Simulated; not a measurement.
# Ag(110) / 1 × (1 Al(110), 1 Ag(110)) / Ag(110): do interface resistances add?, part 2 of 3

Aim: resistance against the number of bilayers, first Ag(110) / 1 × (1 Al(110), 1 Ag(110)) / Ag(110).

unnamed code; plane-wave DFT, PBE, PAW files; ballistic transport by layer matching (Landauer), zero bias.

So far. Step 2 (With 1 film): The lead's potential steps by 3.2 meV from period to period, small in itself. The program estimates the junction's conductance to 3.4 % from the k-mesh, 0 % from the leads' distance from neutral and 0.2 % from their steps.

**3. With 2 films, bilayers 2**

The stack now holds 2 films; the k-mesh follows the cell, and the energies span -0.27 to 0.27 eV.

System of this step: Ag(110) / 2 × (1 Al(110), 1 Ag(110)) / Ag(110). The cell holds 15 atoms: 13 Ag and 2 Al. Its edges and angles: a = 2.889 Å, b = 4.086 Å, c = 21.735 Å, α = 84.6°, β = 86.2°, γ = 90.0°. It derives from Ag and Al. Regions: lead, 12 atoms (12 Ag); films, 3 atoms (2 Al and 1 Ag). The structure is stacked along c, and the current runs across the ab planes.

File input.yaml:

```yaml
crystal:
  lattice:
    - [2.8893797293, 0.0, 0.0]
    - [0.0, 4.0862, 0.0]
    - [1.4446898646, 2.0431, 21.5900062706]
  atoms:
    - { symbol: Ag, position: [0.9832713126, 0.9832713126, 0.0334573748] }
    - { symbol: Ag, position: [0.4498139378, 0.4498139378, 0.1003721245] }
    - { symbol: Ag, position: [0.9163565629, 0.9163565629, 0.1672868741] }
    - { symbol: Ag, position: [0.3828991881, 0.3828991881, 0.2342016238] }
    - { symbol: Ag, position: [0.8494418133, 0.8494418133, 0.3011163734] }
    - { symbol: Ag, position: [0.3159844384, 0.3159844384, 0.3680311231] }
    - { symbol: Al, position: [0.7829922192, 0.7829922192, 0.4340155616] }
    - { symbol: Ag, position: [0.25, 0.25, 0.5] }
    - { symbol: Al, position: [0.7170077808, 0.7170077808, 0.5659844384] }
    - { symbol: Ag, position: [0.1840155616, 0.1840155616, 0.6319688769] }
    - { symbol: Ag, position: [0.6505581867, 0.6505581867, 0.6988836266] }
    - { symbol: Ag, position: [0.1171008119, 0.1171008119, 0.7657983762] }
    - { symbol: Ag, position: [0.5836434371, 0.5836434371, 0.8327131259] }
    - { symbol: Ag, position: [0.0501860622, 0.0501860622, 0.8996278755] }
    - { symbol: Ag, position: [0.5167286874, 0.5167286874, 0.9665426252] }
kpoints:
  mp_grid: { grid: [13, 9, 2] }
hamiltonian:
  xc: pbe
scf:
  occupations: { method: fermi_dirac, width: 0.1 }
output:
  transmission:
    leads: [[0, 1]]
    kmesh: [26, 18]
    e_range: [-0.27, 0.27]
    de: 0.036
  write_potential: true
  write_density: true
  volumetric_format: npy
```

Launch:

```bash
$ dft run input.yaml --threads 4 --pin off --max-ram 8192MiB --backend cpu --events-out ev --progress --plain --runs-dir out
```

Numbers of over 12 decimals in the logs are rounded to 6 here.

The program printed:

```text
[...]
Crystal: 15 atoms, lattice volume = 254.904 Å³
Basis set: ecut = 420 eV, 5003 PW (Γ)
Bands: 152, of which v1, the nominal top of the filled ones, is band 127 counted from 1 (126 counted from 0)
Symmetry: 2 space group operations
k-points: 118 of 234
[...]
--- Transmission ---
  basis      : 101 plane waves across, 27 finite elements along
  points     : 236, standing for a mesh of 26 x 18
[...]
filled         : 18.5 meV over the level at which it is neutral
    channels       : 1.382479e0 a spin
[...]
slowest decay  : 0.0725 /Å at (0.0769, 0.5000)
  junction   : crystal 0 to crystal 0, 0.70 to 20.84 Å
    transmission   : 9.242879e-1 a spin
[...]
resistance     : 5.4560e-4 Ω µm² beyond half of each lead's own
[key lines of the parts left out:]
SCF converged after 9 iterations
Free energy (F): -99752.379795 eV
Fermi energy:    16.312895 eV
```

It took 4.6 min on 4 threads of Arm Neoverse V2, shared host; peak memory 3 GiB.

This step gave:

| Item | Value |
| --- | --- |
| free energy | -99752.3798 eV |
| energy at zero smearing | -99752.3176 eV |
| Fermi energy | 16.31 eV |
| step of the lead's potential | 2.8 meV |
| ballistic conductance of the lead | 9.06e14 S/m² |
| estimated errors of the lead's conductance | 0, 4.8, 0.2 % (band edges, k-mesh, distance from neutral) |
| lead conductance per cell | 1.380 G₀ |
| conductance of the junction | 6.06e14 S/m² |
| junction conductance per cell | 0.9237 G₀ |
| estimated errors of the junction's conductance | 0.1, 0, 3.3, 0.4, 0.1 % (energy step, band edges, k-mesh, leads' steps, distance from neutral) |
| area resistance that the stack adds (contact term taken off, spin by spin) | 0.5456 fΩ m² |

Per spin. Table of transmission, zone mean by energy, zero at the Fermi level:

| energy (eV) | transmission, zone mean |
| --- | --- |
| -0.270 | 0.935 |
| -0.234 | 0.927 |
| -0.198 | 0.923 |
| -0.162 | 0.912 |
| -0.126 | 0.918 |
| -0.090 | 0.928 |
| -0.054 | 0.922 |
| -0.018 | 0.930 |
| 0.018 | 0.924 |
| 0.054 | 0.921 |
| 0.090 | 0.916 |
| 0.126 | 0.907 |
| 0.162 | 0.905 |
| 0.198 | 0.900 |
| 0.234 | 0.887 |
| 0.270 | 0.901 |

The conductance of the junction is 6.1e14 S/m², 18 % under the 7.4e14 S/m² of the last finished run.

**4. With 4 films, k-mesh 13×9×1, bilayers 4**

The stack now holds 4 films; the k-mesh follows the cell, and the energies span -0.27 to 0.27 eV.

System of this step: Ag(110) / 4 × (1 Al(110), 1 Ag(110)) / Ag(110). The cell holds 19 atoms: 15 Ag and 4 Al. Its edges and angles: a = 2.889 Å, b = 4.086 Å, c = 27.403 Å, α = 85.7°, β = 87.0°, γ = 90.0°. It derives from Ag and Al. Regions: lead, 12 atoms (12 Ag); films, 7 atoms (4 Al and 3 Ag). The structure is stacked along c, and the current runs across the ab planes.

File input.yaml:

```yaml
crystal:
  lattice:
    - [2.8893797293, 0.0, 0.0]
    - [0.0, 4.0862, 0.0]
    - [1.4446898646, 2.0431, 27.2884240301]
  atoms:
    - { symbol: Ag, position: [0.9867646272, 0.9867646272, 0.0264707457] }
    - { symbol: Ag, position: [0.4602938815, 0.4602938815, 0.079412237] }
    - { symbol: Ag, position: [0.9338231358, 0.9338231358, 0.1323537284] }
    - { symbol: Ag, position: [0.4073523901, 0.4073523901, 0.1852952197] }
    - { symbol: Ag, position: [0.8808816445, 0.8808816445, 0.2382367111] }
    - { symbol: Ag, position: [0.3544108988, 0.3544108988, 0.2911782024] }
    - { symbol: Al, position: [0.8283081741, 0.8283081741, 0.3433836518] }
    - { symbol: Ag, position: [0.3022054494, 0.3022054494, 0.3955891012] }
    - { symbol: Al, position: [0.7761027247, 0.7761027247, 0.4477945506] }
    - { symbol: Ag, position: [0.25, 0.25, 0.5] }
    - { symbol: Al, position: [0.7238972753, 0.7238972753, 0.5522054494] }
    - { symbol: Ag, position: [0.1977945506, 0.1977945506, 0.6044108988] }
    - { symbol: Al, position: [0.6716918259, 0.6716918259, 0.6566163482] }
    - { symbol: Ag, position: [0.1455891012, 0.1455891012, 0.7088217976] }
    - { symbol: Ag, position: [0.6191183555, 0.6191183555, 0.7617632889] }
    - { symbol: Ag, position: [0.0926476099, 0.0926476099, 0.8147047803] }
    - { symbol: Ag, position: [0.5661768642, 0.5661768642, 0.8676462716] }
    - { symbol: Ag, position: [0.0397061185, 0.0397061185, 0.920587763] }
    - { symbol: Ag, position: [0.5132353728, 0.5132353728, 0.9735292543] }
kpoints:
  mp_grid: { grid: [13, 9, 1] }
hamiltonian:
  xc: pbe
scf:
  occupations: { method: fermi_dirac, width: 0.1 }
output:
  transmission:
    leads: [[0, 1]]
    kmesh: [26, 18]
    e_range: [-0.27, 0.27]
    de: 0.036
  write_potential: true
  write_density: true
  volumetric_format: npy
```

The program printed:

```text
[...]
Crystal: 19 atoms, lattice volume = 322.183 Å³
Basis set: ecut = 420 eV, 6301 PW (Γ)
Bands: 179, of which v1, the nominal top of the filled ones, is band 149 counted from 1 (148 counted from 0)
Symmetry: 2 space group operations
k-points: 59 of 117
[...]
--- Transmission ---
  basis      : 101 plane waves across, 34 finite elements along
  points     : 236, standing for a mesh of 26 x 18
[...]
filled         : 29.2 meV over the level at which it is neutral
    channels       : 1.386752e0 a spin
[...]
slowest decay  : 0.0759 /Å at (0.0769, 0.5000)
  junction   : crystal 0 to crystal 0, 0.70 to 26.54 Å
    transmission   : 7.561667e-1 a spin
[...]
resistance     : 9.2465e-4 Ω µm² beyond half of each lead's own
[key lines of the parts left out:]
SCF converged after 8 iterations
Free energy (F): -116008.564735 eV
Fermi energy:    15.660786 eV
```

It took 5 min on 4 threads; peak memory 2.7 GiB; 19 min of CPU time.

Numbers from this step:

* free energy: -116008.5647 eV
* energy at zero smearing: -116008.4761 eV
* Fermi energy: 15.66 eV
* step of the lead's potential: 2.7 meV
* lead conductance per cell: 1.381 G₀
* conductance of the junction: 4.93e14 S/m²
* junction conductance per cell: 0.7514 G₀
* estimated errors of the junction's conductance: 0, 0, 3.6, 0.5, 0.1 % (energy step, band edges, k-mesh, leads' steps, distance from neutral)
* area resistance that the stack adds (contact term taken off, spin by spin): 0.9246 fΩ m²

Per spin. Table of transmission, zone mean by energy, zero at the Fermi level:

| energy (eV) | transmission, zone mean |
| --- | --- |
| -0.270 | 0.745 |
| -0.234 | 0.749 |
| -0.198 | 0.745 |
| -0.162 | 0.749 |
| -0.126 | 0.749 |
| -0.090 | 0.725 |
| -0.054 | 0.753 |
| -0.018 | 0.761 |
| 0.018 | 0.756 |
| 0.054 | 0.746 |
| 0.090 | 0.731 |
| 0.126 | 0.749 |
| 0.162 | 0.748 |
| 0.198 | 0.747 |
| 0.234 | 0.751 |
| 0.270 | 0.752 |

The conductance of the junction is 4.9e14 S/m², 19 % under the 6.1e14 S/m² of the last finished run.

**5. With 6 films, k-mesh 13×9×1, bilayers 6**

The stack now holds 6 films; the k-mesh follows the cell, and the energies span -0.27 to 0.27 eV.

System of this step: Ag(110) / 6 × (1 Al(110), 1 Ag(110)) / Ag(110). The cell holds 23 atoms: 17 Ag and 6 Al. Its edges and angles: a = 2.889 Å, b = 4.086 Å, c = 33.082 Å, α = 86.5°, β = 87.5°, γ = 90.0°. It derives from Ag and Al. Regions: lead, 12 atoms (12 Ag); films, 11 atoms (6 Al and 5 Ag). The structure is stacked along c, and the current runs across the ab planes.

File input.yaml:

```yaml
crystal:
  lattice:
    - [2.8893797293, 0.0, 0.0]
    - [0.0, 4.0862, 0.0]
    - [1.4446898646, 2.0431, 32.9868417897]
  atoms:
    - { symbol: Ag, position: [0.9890510141, 0.9890510141, 0.0218979718] }
    - { symbol: Ag, position: [0.4671530423, 0.4671530423, 0.0656939155] }
    - { symbol: Ag, position: [0.9452550704, 0.9452550704, 0.1094898592] }
    - { symbol: Ag, position: [0.4233570986, 0.4233570986, 0.1532858028] }
    - { symbol: Ag, position: [0.9014591268, 0.9014591268, 0.1970817465] }
    - { symbol: Ag, position: [0.3795611549, 0.3795611549, 0.2408776901] }
    - { symbol: Al, position: [0.8579676291, 0.8579676291, 0.2840647418] }
    - { symbol: Ag, position: [0.3363741033, 0.3363741033, 0.3272517934] }
    - { symbol: Al, position: [0.8147805775, 0.8147805775, 0.3704388451] }
    - { symbol: Ag, position: [0.2931870516, 0.2931870516, 0.4136258967] }
    - { symbol: Al, position: [0.7715935258, 0.7715935258, 0.4568129484] }
    - { symbol: Ag, position: [0.25, 0.25, 0.5] }
    - { symbol: Al, position: [0.7284064742, 0.7284064742, 0.5431870516] }
    - { symbol: Ag, position: [0.2068129484, 0.2068129484, 0.5863741033] }
    - { symbol: Al, position: [0.6852194225, 0.6852194225, 0.6295611549] }
    - { symbol: Ag, position: [0.1636258967, 0.1636258967, 0.6727482066] }
    - { symbol: Al, position: [0.6420323709, 0.6420323709, 0.7159352582] }
    - { symbol: Ag, position: [0.1204388451, 0.1204388451, 0.7591223099] }
    - { symbol: Ag, position: [0.5985408732, 0.5985408732, 0.8029182535] }
    - { symbol: Ag, position: [0.0766429014, 0.0766429014, 0.8467141972] }
    - { symbol: Ag, position: [0.5547449296, 0.5547449296, 0.8905101408] }
    - { symbol: Ag, position: [0.0328469577, 0.0328469577, 0.9343060845] }
    - { symbol: Ag, position: [0.5109489859, 0.5109489859, 0.9781020282] }
kpoints:
  mp_grid: { grid: [13, 9, 1] }
hamiltonian:
  xc: pbe
scf:
  occupations: { method: fermi_dirac, width: 0.1 }
output:
  transmission:
    leads: [[0, 1]]
    kmesh: [26, 18]
    e_range: [-0.27, 0.27]
    de: 0.036
  write_potential: true
  write_density: true
  volumetric_format: npy
```

The program printed:

```text
[...]
Crystal: 23 atoms, lattice volume = 389.462 Å³
Basis set: ecut = 420 eV, 7625 PW (Γ)
Bands: 205, of which v1, the nominal top of the filled ones, is band 171 counted from 1 (170 counted from 0)
Symmetry: 2 space group operations
k-points: 59 of 117
[...]
--- Transmission ---
  basis      : 101 plane waves across, 41 finite elements along
  points     : 236, standing for a mesh of 26 x 18
[...]
filled         : 30.2 meV over the level at which it is neutral
    channels       : 1.386752e0 a spin
[...]
slowest decay  : 0.0762 /Å at (0.0769, 0.5000)
  junction   : crystal 0 to crystal 0, 0.70 to 32.24 Å
    transmission   : 6.950815e-1 a spin
[...]
resistance     : 1.0887e-3 Ω µm² beyond half of each lead's own
[key lines of the parts left out:]
SCF converged after 9 iterations
Free energy (F): -132264.666155 eV
Fermi energy:    15.237050 eV
```

The job ended after 6.1 min (4 threads; peak memory 3.7 GiB).

Numbers from this step:

```
free energy                                                                : -132264.6662 eV
energy at zero smearing                                                    : -132264.5504 eV
Fermi energy                                                               : 15.24 eV
step of the lead's potential                                               : 2.6 meV
conductance of the junction                                                : 4.56e14 S/m²
junction conductance per cell                                              : 0.6952 G₀
estimated errors of the junction's conductance                             : 0.1, 0, 6.3, 1.1, 0.5 % (energy step, band edges, k-mesh, leads' steps, distance from neutral)
area resistance that the stack adds (contact term taken off, spin by spin) : 1.089 fΩ m²
```

Per spin. The transmission, zone mean by energy, zero at the Fermi level:

| energy (eV) | transmission, zone mean |
| --- | --- |
| -0.270 | 0.719 |
| -0.234 | 0.699 |
| -0.198 | 0.706 |
| -0.162 | 0.706 |
| -0.126 | 0.693 |
| -0.090 | 0.685 |
| -0.054 | 0.693 |
| -0.018 | 0.693 |
| 0.018 | 0.695 |
| 0.054 | 0.698 |
| 0.090 | 0.714 |
| 0.126 | 0.735 |
| 0.162 | 0.736 |
| 0.198 | 0.742 |
| 0.234 | 0.738 |
| 0.270 | 0.712 |

The conductance of the junction is 4.6e14 S/m², 7.5 % under the 4.9e14 S/m² of the last finished run, no more than the error estimates, leads' steps apart, of 3.6 and 6.3 % together.

**6. With 8 films, k-mesh 13×9×1, bilayers 8**

The stack now holds 8 films; the k-mesh follows the cell, and the energies span -0.27 to 0.27 eV.

System of this step: Ag(110) / 8 × (1 Al(110), 1 Ag(110)) / Ag(110). The cell holds 27 atoms: 19 Ag and 8 Al. Its edges and angles: a = 2.889 Å, b = 4.086 Å, c = 38.766 Å, α = 87.0°, β = 87.9°, γ = 90.0°. It derives from Ag and Al. Regions: lead, 12 atoms (12 Ag); films, 15 atoms (8 Al and 7 Ag). The structure is stacked along c, and the current runs across the ab planes.

File input.yaml:

```yaml
crystal:
  lattice:
    - [2.8893797293, 0.0, 0.0]
    - [0.0, 4.0862, 0.0]
    - [1.4446898646, 2.0431, 38.6852595492]
  atoms:
    - { symbol: Ag, position: [0.9906638221, 0.9906638221, 0.0186723558] }
    - { symbol: Ag, position: [0.4719914662, 0.4719914662, 0.0560170675] }
    - { symbol: Ag, position: [0.9533191104, 0.9533191104, 0.0933617792] }
    - { symbol: Ag, position: [0.4346467545, 0.4346467545, 0.1307064909] }
    - { symbol: Ag, position: [0.9159743987, 0.9159743987, 0.1680512026] }
    - { symbol: Ag, position: [0.3973020428, 0.3973020428, 0.2053959143] }
    - { symbol: Al, position: [0.8788892875, 0.8788892875, 0.242221425] }
    - { symbol: Ag, position: [0.3604765321, 0.3604765321, 0.2790469357] }
    - { symbol: Al, position: [0.8420637768, 0.8420637768, 0.3158724464] }
    - { symbol: Ag, position: [0.3236510214, 0.3236510214, 0.3526979572] }
    - { symbol: Al, position: [0.8052382661, 0.8052382661, 0.3895234679] }
    - { symbol: Ag, position: [0.2868255107, 0.2868255107, 0.4263489786] }
    - { symbol: Al, position: [0.7684127554, 0.7684127554, 0.4631744893] }
    - { symbol: Ag, position: [0.25, 0.25, 0.5] }
    - { symbol: Al, position: [0.7315872446, 0.7315872446, 0.5368255107] }
    - { symbol: Ag, position: [0.2131744893, 0.2131744893, 0.5736510214] }
    - { symbol: Al, position: [0.6947617339, 0.6947617339, 0.6104765321] }
    - { symbol: Ag, position: [0.1763489786, 0.1763489786, 0.6473020428] }
    - { symbol: Al, position: [0.6579362232, 0.6579362232, 0.6841275536] }
    - { symbol: Ag, position: [0.1395234679, 0.1395234679, 0.7209530643] }
    - { symbol: Al, position: [0.6211107125, 0.6211107125, 0.757778575] }
    - { symbol: Ag, position: [0.1026979572, 0.1026979572, 0.7946040857] }
    - { symbol: Ag, position: [0.5840256013, 0.5840256013, 0.8319487974] }
    - { symbol: Ag, position: [0.0653532455, 0.0653532455, 0.8692935091] }
    - { symbol: Ag, position: [0.5466808896, 0.5466808896, 0.9066382208] }
    - { symbol: Ag, position: [0.0280085338, 0.0280085338, 0.9439829325] }
    - { symbol: Ag, position: [0.5093361779, 0.5093361779, 0.9813276442] }
kpoints:
  mp_grid: { grid: [13, 9, 1] }
hamiltonian:
  xc: pbe
scf:
  occupations: { method: fermi_dirac, width: 0.1 }
output:
  transmission:
    leads: [[0, 1]]
    kmesh: [26, 18]
    e_range: [-0.27, 0.27]
    de: 0.036
  write_potential: true
  write_density: true
  volumetric_format: npy
```

The program printed:

```text
[...]
Crystal: 27 atoms, lattice volume = 456.741 Å³
Basis set: ecut = 420 eV, 8919 PW (Γ)
Bands: 231, of which v1, the nominal top of the filled ones, is band 193 counted from 1 (192 counted from 0)
Symmetry: 2 space group operations
k-points: 59 of 117
[...]
--- Transmission ---
  basis      : 101 plane waves across, 48 finite elements along
  points     : 236, standing for a mesh of 26 x 18
[...]
filled         : 7.8 meV over the level at which it is neutral
    channels       : 1.382479e0 a spin
[...]
slowest decay  : 0.0687 /Å at (0.0769, 0.5000)
  junction   : crystal 0 to crystal 0, 0.70 to 37.94 Å
    transmission   : 6.879779e-1 a spin
[...]
resistance     : 1.1596e-3 Ω µm² beyond half of each lead's own
[key lines of the parts left out:]
SCF converged after 9 iterations
Free energy (F): -148520.838789 eV
Fermi energy:    14.919415 eV
```

The job ended after 7.6 min (4 threads; peak memory 4.7 GiB).

This step gave:

* free energy: -148520.8388 eV
* energy at zero smearing: -148520.6974 eV
* Fermi energy: 14.92 eV
* step of the lead's potential: 3 meV
* ballistic conductance of the lead: 9.05e14 S/m²
* estimated errors of the lead's conductance: 0, 4.8, 0.1 % (band edges, k-mesh, distance from neutral)
* lead conductance per cell: 1.379 G₀
* conductance of the junction: 4.42e14 S/m²
* junction conductance per cell: 0.6729 G₀
* estimated errors of the junction's conductance: 0, 0, 6.8, 1.3, 0.5 % (energy step, band edges, k-mesh, leads' steps, distance from neutral)
* area resistance that the stack adds (contact term taken off, spin by spin): 1.160 fΩ m²

Per spin. Table of transmission, zone mean by energy, zero at the Fermi level:

| energy (eV) | transmission, zone mean |
| --- | --- |
| -0.270 | 0.638 |
| -0.234 | 0.635 |
| -0.198 | 0.652 |
| -0.162 | 0.644 |
| -0.126 | 0.646 |
| -0.090 | 0.648 |
| -0.054 | 0.650 |
| -0.018 | 0.641 |
| 0.018 | 0.688 |
| 0.054 | 0.698 |
| 0.090 | 0.718 |
| 0.126 | 0.726 |
| 0.162 | 0.730 |
| 0.198 | 0.746 |
| 0.234 | 0.753 |
| 0.270 | 0.766 |

The conductance of the junction is 4.4e14 S/m², 3.2 % under the 4.6e14 S/m² of the last finished run, within the error estimates, leads' steps apart, of 6.3 and 6.8 %.

(Continued in part 3 of 3.)

[Logs are printed without paths, hosts, clocks, repeated set-up lines and the standing remarks that a program may print on its own settings, such as how far it seeks lower states.]

[Hosts, paths, dates, database ids (printed as entryN), source tags and the programs' standing remarks are cut or masked in the printed files.]
